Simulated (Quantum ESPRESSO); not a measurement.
# Dipole at the next field: 1T-SnBr2, 1 layer

How the rows were computed: Quantum ESPRESSO 7.5, PBE, GBRV ultrasoft; sawtooth field along the normal with dipole correction, ions clamped, threshold 1e-9 Ry; cell area 16.682 Å².

| field (V/Å) | dipole (e Å a cell) |
| --- | --- |
| 0 | 0.00000 |
| 0.1 | 0.04387 |
| 0.2 | 0.08780 |

**Question.** What is the dipole at 0.4 V/Å, and what electrostatic thickness 4πα/A follows from the rows?

**Worked estimate.** The slope is (0.08780 − (0.00000))/0.2 = 0.4390 e Å²/V, so 4πα/A = 180.95 × 0.4390/16.682 = 4.76 Å. Linear response gives p = 0.00000 + 0.4390 × (0.4) = 0.17560 e Å; a parabola through the three rows gives 0.17584.

What the calculation gave: p = 0.17563 e Å. The line misses by 0.0 % of the induced dipole and the parabola by 0.1 %. The response is linear over this range.

Caveats: Electrons alone respond; local and semilocal functionals tend to overscreen.

Wall times in the study that this comes from, which may hold more runs than are used here (Quantum ESPRESSO's pw.x, SCF, PBE, SnBr2, 3 atoms, k-mesh 12×12×1, cutoff 40 Ry): 4 runs, 70 to 86 s each, on 4 MPI ranks of Arm Neoverse V1, shared host.
